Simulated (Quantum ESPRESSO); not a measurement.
# Au: work function by face, part 5 of 6

Wanted: work functions of Au face by face, under two functionals.

Quantum ESPRESSO 7.5; plane-wave DFT, PBE, PseudoDojo norm-conserving pseudopotentials.

So far. Step 7 (Relaxing the ions of (100), PBE): The relaxation lowers the energy by 12 meV an atom. On the free atoms the largest force ends at 0.018 eV/Å. Step 11 (Electrostatic potential of (100)): On (100) the work function under PBEsol lies +0.14 eV from PBE's.

**12. Relaxation with pw.x of (110), PBE**

Level of this step: plane-wave DFT, PBE, GBRV ultrasoft pseudopotentials (Quantum ESPRESSO 7.5).

System of this step: Au(110), 7 layers. The cell holds 7 atoms: 7 Au. Its edges and angles: a = 4.080 Å, b = 2.885 Å, c = 24.655 Å, α = 90.0°, β = 90.0°, γ = 90.0°. It derives from Au. Vacuum lies along c.

Contents of 110.relax.in:

```
&control
  prefix = '110.relax'
  outdir = './out'
  pseudo_dir = './pseudo'
  nstep = 40
  forc_conv_thr = 0.001
  calculation = 'relax'
/
&system
  ibrav = 0
  nat = 7
  ntyp = 1
  ecutwfc = 40
  ecutrho = 200
  occupations = 'smearing'
  smearing = 'mv'
  degauss = 0.02
/
&electrons
  conv_thr = 1e-07
  mixing_beta = 0.4
  electron_maxstep = 120
  mixing_mode = 'local-TF'
/
&ions
/
ATOMIC_SPECIES
  Au  196.9666  au_pbe_v1.uspp.F.UPF
CELL_PARAMETERS angstrom
  4.08000000000000 0.00000000000000 0.00000000000000
  0.00000000000000 2.88499566724111 0.00000000000000
  0.00000000000000 0.00000000000000 24.65498700172334
ATOMIC_POSITIONS crystal
  Au  0.000000000000 0.000000000000 0.324477964618
  Au  0.500000000000 0.500000000000 0.382985309745
  Au  0.000000000000 0.000000000000 0.441492654873 0 0 0
  Au  0.500000000000 0.500000000000 0.500000000000 0 0 0
  Au  0.000000000000 0.000000000000 0.558507345127 0 0 0
  Au  0.500000000000 0.500000000000 0.617014690255
  Au  0.000000000000 0.000000000000 0.675522035382
K_POINTS automatic
  8 10 1 0 0 0
```

The run is started by

```bash
OMP_NUM_THREADS=1 mpirun -n 4 pw.x -nk 4 -in 110.relax.in > 110.relax.out
```

Output:

```text
[banner, memory and clock lines left out]
Program PWSCF v.7.5 starts

          URL

     Message from routine setup:
     using ibrav=0 with symmetry is DISCOURAGED, use correct ibrav instead

     G-vector sticks info

     bravais-lattice index     =            0
     lattice parameter (alat)  =       7.7101  a.u.
     unit-cell volume          =    1958.4239 (a.u.)^3
     number of atoms/cell      =            7
     number of atomic types    =            1
     number of electrons       =        77.00
     number of Kohn-Sham states=           47
     kinetic-energy cutoff     =      40.0000  Ry
     charge density cutoff     =     200.0000  Ry
     scf convergence threshold =      1.0E-07
     mixing beta               =       0.4000
     number of iterations used =            8  local-TF  mixing
     energy convergence thresh.=      1.0E-04
     force convergence thresh. =      1.0E-03
     Exchange-correlation= SLA  PW   PBE  PBE
                           (   1   4   3   4   0   0   0)
     nstep                     =           40

     celldm(1)=   7.710083  celldm(2)=   0.000000  celldm(3)=   0.000000
     celldm(4)=   0.000000  celldm(5)=   0.000000  celldm(6)=   0.000000

     crystal axes: (cart. coord. in units of alat)
               a(1) = (   1.000000   0.000000   0.000000 )
               a(2) = (   0.000000   0.707107   0.000000 )
               a(3) = (   0.000000   0.000000   6.042889 )

     reciprocal axes: (cart. coord. in units 2 pi/alat)
               b(1) = (  1.000000  0.000000  0.000000 )
               b(2) = (  0.000000  1.414214  0.000000 )
               b(3) = (  0.000000  0.000000  0.165484 )

     PseudoPot. # 1 for Au read from file:
     ./pseudo/au_pbe_v1.uspp.F.UPF
     Pseudo is Ultrasoft + core correction, Zval = 11.0
     Generated by new atomic code, or converted to UPF format
     Using radial grid of  985 points,  7 beta functions with:
                l(1) =   0
                l(2) =   0
                l(3) =   1
                l(4) =   1
                l(5) =   2
                l(6) =   2
                l(7) =   3
     Q(r) pseudized with  6 coefficients,  rinner =    1.900   1.900   1.900
                                                       1.900   1.900   1.900
                                                       1.900

     atomic species   valence    mass     pseudopotential
     Au               11.00   196.96660     Au( 1.00)

      8 Sym. Ops., with inversion, found

   Cartesian axes

     site n.     atom                  positions (alat units)
         1        Au     tau(   1) = (   0.0000000   0.0000000   1.9607843  )
         2        Au     tau(   2) = (   0.5000000   0.3535534   2.3143377  )
         3        Au     tau(   3) = (   0.0000000   0.0000000   2.6678911  )
         4        Au     tau(   4) = (   0.5000000   0.3535534   3.0214445  )
         5        Au     tau(   5) = (   0.0000000   0.0000000   3.3749979  )
         6        Au     tau(   6) = (   0.5000000   0.3535534   3.7285513  )
         7        Au     tau(   7) = (   0.0000000   0.0000000   4.0821047  )

     number of k points=    30  Marzari-Vanderbilt smearing, width (Ry)=  0.0200
                       cart. coord. in units 2pi/alat
        k(    1) = (   0.0000000   0.0000000   0.0000000), wk =   0.0250000
        k(    2) = (   0.0000000   0.1414214   0.0000000), wk =   0.0500000
        k(    3) = (   0.0000000   0.2828427   0.0000000), wk =   0.0500000
        k(    4) = (   0.0000000   0.4242641   0.0000000), wk =   0.0500000
        k(    5) = (   0.0000000   0.5656854   0.0000000), wk =   0.0500000
        k(    6) = (   0.0000000  -0.7071068   0.0000000), wk =   0.0250000
        k(    7) = (   0.1250000   0.0000000   0.0000000), wk =   0.0500000
        k(    8) = (   0.1250000   0.1414214   0.0000000), wk =   0.1000000
        k(    9) = (   0.1250000   0.2828427   0.0000000), wk =   0.1000000
        k(   10) = (   0.1250000   0.4242641   0.0000000), wk =   0.1000000
        k(   11) = (   0.1250000   0.5656854   0.0000000), wk =   0.1000000
        k(   12) = (   0.1250000  -0.7071068   0.0000000), wk =   0.0500000
        k(   13) = (   0.2500000   0.0000000   0.0000000), wk =   0.0500000
        k(   14) = (   0.2500000   0.1414214   0.0000000), wk =   0.1000000
        k(   15) = (   0.2500000   0.2828427   0.0000000), wk =   0.1000000
        k(   16) = (   0.2500000   0.4242641   0.0000000), wk =   0.1000000
        k(   17) = (   0.2500000   0.5656854   0.0000000), wk =   0.1000000
        k(   18) = (   0.2500000  -0.7071068   0.0000000), wk =   0.0500000
        k(   19) = (   0.3750000   0.0000000   0.0000000), wk =   0.0500000
        k(   20) = (   0.3750000   0.1414214   0.0000000), wk =   0.1000000
        k(   21) = (   0.3750000   0.2828427   0.0000000), wk =   0.1000000
        k(   22) = (   0.3750000   0.4242641   0.0000000), wk =   0.1000000
        k(   23) = (   0.3750000   0.5656854   0.0000000), wk =   0.1000000
        k(   24) = (   0.3750000  -0.7071068   0.0000000), wk =   0.0500000
        k(   25) = (  -0.5000000   0.0000000   0.0000000), wk =   0.0250000
        k(   26) = (  -0.5000000   0.1414214   0.0000000), wk =   0.0500000
        k(   27) = (  -0.5000000   0.2828427   0.0000000), wk =   0.0500000
        k(   28) = (  -0.5000000   0.4242641   0.0000000), wk =   0.0500000
        k(   29) = (  -0.5000000   0.5656854   0.0000000), wk =   0.0500000
        k(   30) = (  -0.5000000  -0.7071068   0.0000000), wk =   0.0250000

     Dense  grid:    93611 G-vectors     FFT dimensions: (  36,  25, 216)

     Smooth grid:    66733 G-vectors     FFT dimensions: (  32,  24, 192)

     Check: negative core charge=   -0.000007

     Initial potential from superposition of free atoms

     starting charge      76.9991, renormalised to      77.0000

     negative rho (up, down):  8.360E-05 0.000E+00
     Starting wfcs are   63 randomized atomic wfcs

     per-process dynamical memory:   132.1 Mb

     Self-consistent Calculation

     iteration #  1     ecut=    40.00 Ry     beta= 0.40
     Davidson diagonalization with overlap
     ethr =  1.00E-02,  avg # of iterations =  4.4

     Threshold (ethr) on eigenvalues was too large:
     Diagonalizing with lowered threshold

     Davidson diagonalization with overlap
     ethr =  5.60E-04,  avg # of iterations =  2.6

     negative rho (up, down):  2.208E-03 0.000E+00

     total energy              =    -804.82963755 Ry
     estimated scf accuracy    <       0.47293851 Ry

     iteration #  2     ecut=    40.00 Ry     beta= 0.40
     Davidson diagonalization with overlap
[...]
xc contribution           =    -435.60511946 Ry
     ewald contribution        =    1877.06055835 Ry

     convergence has been achieved in  11 iterations

     negative rho (up, down):  1.130E-04 0.000E+00

     Forces acting on atoms (cartesian axes, Ry/au):

     atom    1 type  1   force =     0.00000000    0.00000000   -0.00623085
     atom    2 type  1   force =     0.00000000    0.00000000    0.00105127
     atom    3 type  1   force =     0.00000000    0.00000000   -0.00931382
     atom    4 type  1   force =     0.00000000    0.00000000    0.00000000
     atom    5 type  1   force =     0.00000000    0.00000000    0.00931382
     atom    6 type  1   force =     0.00000000    0.00000000   -0.00105127
     atom    7 type  1   force =     0.00000000    0.00000000    0.00623085

     Total force =     0.008936     Total SCF correction =     0.000341
     Energy error            =      1.7E-04 Ry
     Gradient error          =      6.2E-03 Ry/Bohr

     number of scf cycles    =   7
     number of bfgs steps    =   6

     energy             old  =    -804.8154435165 Ry
     energy             new  =    -804.8156164866 Ry

     CASE: energy            _new < energy            _old

     new trust radius        =       0.0207021795 bohr
     new conv_thr            =       0.0000000017 Ry

ATOMIC_POSITIONS (crystal)
Au               0.0000000000        0.0000000000        0.3230923481
Au               0.5000000000        0.5000000000        0.3764605411
Au               0.0000000000        0.0000000000        0.4414926549    0   0   0
Au               0.5000000000        0.5000000000        0.5000000000    0   0   0
Au               0.0000000000        0.0000000000        0.5585073451    0   0   0
Au               0.5000000000        0.5000000000        0.6235394589
Au               0.0000000000        0.0000000000        0.6769076519

     XML data file
     NEW-OLD atomic charge density approx. for the potential

     Check: negative core charge=   -0.000006

     negative rho (up, down):  1.118E-04 0.000E+00

     per-process dynamical memory:   152.0 Mb

     Self-consistent Calculation

     iteration #  1     ecut=    40.00 Ry     beta= 0.40
     Davidson diagonalization with overlap
     ethr =  1.00E-06,  avg # of iterations =  8.0

     Threshold (ethr) on eigenvalues was too large:
     Diagonalizing with lowered threshold

     Davidson diagonalization with overlap
     ethr =  2.69E-08,  avg # of iterations =  4.6

     negative rho (up, down):  1.090E-04 0.000E+00

     total energy              =    -804.81574968 Ry
     estimated scf accuracy    <       0.00003521 Ry

     iteration #  2     ecut=    40.00 Ry     beta= 0.40
     Davidson diagonalization with overlap
     ethr =  4.57E-08,  avg # of iterations =  1.3

     negative rho (up, down):  1.052E-04 0.000E+00

     total energy              =    -804.81574446 Ry
     estimated scf accuracy    <       0.00001389 Ry

     iteration #  3     ecut=    40.00 Ry     beta= 0.40
     Davidson diagonalization with overlap
     ethr =  1.80E-08,  avg # of iterations =  2.5

     negative rho (up, down):  1.063E-04 0.000E+00

     total energy              =    -804.81574737 Ry
     estimated scf accuracy    <       0.00000067 Ry

     iteration #  4     ecut=    40.00 Ry     beta= 0.40
     Davidson diagonalization with overlap
     ethr =  8.73E-10,  avg # of iterations =  4.0

     negative rho (up, down):  1.082E-04 0.000E+00

     total energy              =    -804.81574744 Ry
     estimated scf accuracy    <       0.00000083 Ry

     iteration #  5     ecut=    40.00 Ry     beta= 0.40
     Davidson diagonalization with overlap
     ethr =  8.73E-10,  avg # of iterations =  2.0

     negative rho (up, down):  1.119E-04 0.000E+00

     total energy              =    -804.81574761 Ry
     estimated scf accuracy    <       0.00000030 Ry

     iteration #  6     ecut=    40.00 Ry     beta= 0.40
     Davidson diagonalization with overlap
     ethr =  3.93E-10,  avg # of iterations =  4.0

     negative rho (up, down):  1.119E-04 0.000E+00

     total energy              =    -804.81574772 Ry
     estimated scf accuracy    <       0.00000073 Ry

     iteration #  7     ecut=    40.00 Ry     beta= 0.40
     Davidson diagonalization with overlap
     ethr =  3.93E-10,  avg # of iterations =  1.0

     negative rho (up, down):  1.120E-04 0.000E+00

     total energy              =    -804.81574774 Ry
     estimated scf accuracy    <       0.00000072 Ry

     iteration #  8     ecut=    40.00 Ry     beta= 0.40
     Davidson diagonalization with overlap
     ethr =  3.93E-10,  avg # of iterations =  1.0

     negative rho (up, down):  1.124E-04 0.000E+00

     total energy              =    -804.81574748 Ry
     estimated scf accuracy    <       0.00000080 Ry

     iteration #  9     ecut=    40.00 Ry     beta= 0.40
     Davidson diagonalization with overlap
     ethr =  3.93E-10,  avg # of iterations =  2.0

     negative rho (up, down):  1.134E-04 0.000E+00

     total energy              =    -804.81574739 Ry
     estimated scf accuracy    <       0.00000019 Ry

     iteration # 10     ecut=    40.00 Ry     beta= 0.40
     Davidson diagonalization with overlap
     ethr =  2.45E-10,  avg # of iterations =  5.0

     negative rho (up, down):  1.136E-04 0.000E+00

     total energy              =    -804.81574759 Ry
     estimated scf accuracy    <       0.00000043 Ry

     iteration # 11     ecut=    40.00 Ry     beta= 0.40
     Davidson diagonalization with overlap
     ethr =  2.45E-10,  avg # of iterations =  1.0

     negative rho (up, down):  1.139E-04 0.000E+00

     total energy              =    -804.81574749 Ry
     estimated scf accuracy    <       0.00000036 Ry

     iteration # 12     ecut=    40.00 Ry     beta= 0.40
     Davidson diagonalization with overlap
     ethr =  2.45E-10,  avg # of iterations =  2.0

     negative rho (up, down):  1.141E-04 0.000E+00

     total energy              =    -804.81574746 Ry
     estimated scf accuracy    <       0.00000010 Ry

     iteration # 13     ecut=    40.00 Ry     beta= 0.40
     Davidson diagonalization with overlap
     ethr =  1.30E-10,  avg # of iterations =  2.9

     negative rho (up, down):  1.141E-04 0.000E+00

     total energy              =    -804.81574748 Ry
     estimated scf accuracy    <          2.0E-09 Ry

     iteration # 14     ecut=    40.00 Ry     beta= 0.40
     Davidson diagonalization with overlap
     ethr =  2.57E-12,  avg # of iterations =  6.9

     negative rho (up, down):  1.141E-04 0.000E+00

     total energy              =    -804.81574748 Ry
     estimated scf accuracy    <          5.4E-09 Ry

     iteration # 15     ecut=    40.00 Ry     beta= 0.40
     Davidson diagonalization with overlap
     ethr =  2.57E-12,  avg # of iterations =  3.7

     negative rho (up, down):  1.129E-04 0.000E+00

     End of self-consistent calculation

          k = 0.0000 0.0000 0.0000 (  8449 PWs)   bands (ev):

    -5.7553  -4.6777  -3.5207  -3.2026  -2.7941  -2.7680  -2.4300  -2.3969
    -1.8001  -1.5850  -1.4799  -1.2044  -1.1961  -1.0850  -0.9666  -0.9178
    -0.8919  -0.5246  -0.4870  -0.4415  -0.3846  -0.2021  -0.0936  -0.0092
     0.2589   0.3985   0.4720   0.4938   0.5104   0.7049   0.7250   1.1552
     1.2387   1.3095   1.4068   1.4362   1.7686   1.8656   2.2088   3.5826
     5.5864   5.8423   7.2577   7.5292   7.8788   7.9525   9.0424

          k = 0.0000 0.1414 0.0000 (  8425 PWs)   bands (ev):

    -5.5247  -4.4594  -3.3328  -3.0149  -2.6956  -2.5648  -2.2741  -2.1989
    -1.7853  -1.6559  -1.6413  -1.2953  -1.2838  -1.2704  -1.1497  -0.8844
    -0.8710  -0.7465  -0.5729  -0.4113  -0.3062  -0.1784   0.0181   0.1054
     0.3246   0.3605   0.4280   0.4758   0.5007   0.7331   0.7938   0.9886
     1.2565   1.2973   1.3385   1.5205   1.5655   1.8554   2.3194   3.8187
     6.0652   6.2457   7.4512   7.9366   8.0566   8.1294   9.0333

          k = 0.0000 0.2828 0.0000 (  8393 PWs)   bands (ev):

    -4.8748  -3.8874  -2.9968  -2.6355  -2.3446  -2.3209  -2.1
[key lines of the parts left out:]
the Fermi energy is     3.4627 ev
```

The job ended after 14 min (4 MPI ranks of Arm Neoverse V2, shared host; peak memory 1.2 GiB; 55 min of CPU time).

Step by step:

```csv
step,energy less that of the first step (eV),largest force (eV/Å)
1,0.0000,0.6442
2,-0.0161,0.5645
3,-0.0317,0.4947
4,-0.0512,0.3810
5,-0.0723,0.2350
6,-0.0878,0.1590
7,-0.0902,0.1602
8,-0.0920,0.1425
9,-0.0941,0.1091
10,-0.0964,0.0490
11,-0.0972,0.0185
```

The atoms that moved most (Å):

```csv
atom,dx,dy,dz,length
Au2,0.000,0.000,-0.169,0.169
Au6,0.000,0.000,0.169,0.169
Au1,0.000,0.000,-0.074,0.074
Au7,0.000,0.000,0.074,0.074
```

The relaxed structure:

```cif
data_structure
_symmetry_space_group_name_H-M 'P 1'
_symmetry_Int_Tables_number 1
_cell_length_a 4.0800
_cell_length_b 2.8850
_cell_length_c 24.6550
_cell_angle_alpha 90.000
_cell_angle_beta 90.000
_cell_angle_gamma 90.000
_cell_volume 290.21
loop_
_atom_site_label
_atom_site_type_symbol
_atom_site_fract_x
_atom_site_fract_y
_atom_site_fract_z
_atom_site_occupancy
Au1 Au 0.00000 0.00000 0.32147 1
Au2 Au 0.50000 0.50000 0.37611 1
Au3 Au 0.00000 0.00000 0.44149 1
Au4 Au 0.50000 0.50000 0.50000 1
Au5 Au 0.00000 0.00000 0.55851 1
Au6 Au 0.50000 0.50000 0.62389 1
Au7 Au 0.00000 0.00000 0.67853 1
```

The relaxation lowers the energy by 14 meV an atom. On the free atoms the largest force ends at 0.019 eV/Å.

Read from the output:

```
free energy  : -10950.0813 eV
Fermi energy : 3.446 eV
```

(Part 5 of 6 ends here.)

[Logs are printed without paths, hosts, clocks, repeated set-up lines and the standing remarks that a program may print on its own settings, such as how far it seeks lower states.]

[Hosts, paths, dates, database ids (printed as entryN), source tags and the programs' standing remarks are cut or masked in the printed files.]

[Maps of the electrostatic potential energy from the unnamed code leave out the sawtooth potential of an applied field or a dipole correction, so their vacuum need not be flat; planar profiles and work functions include it.]
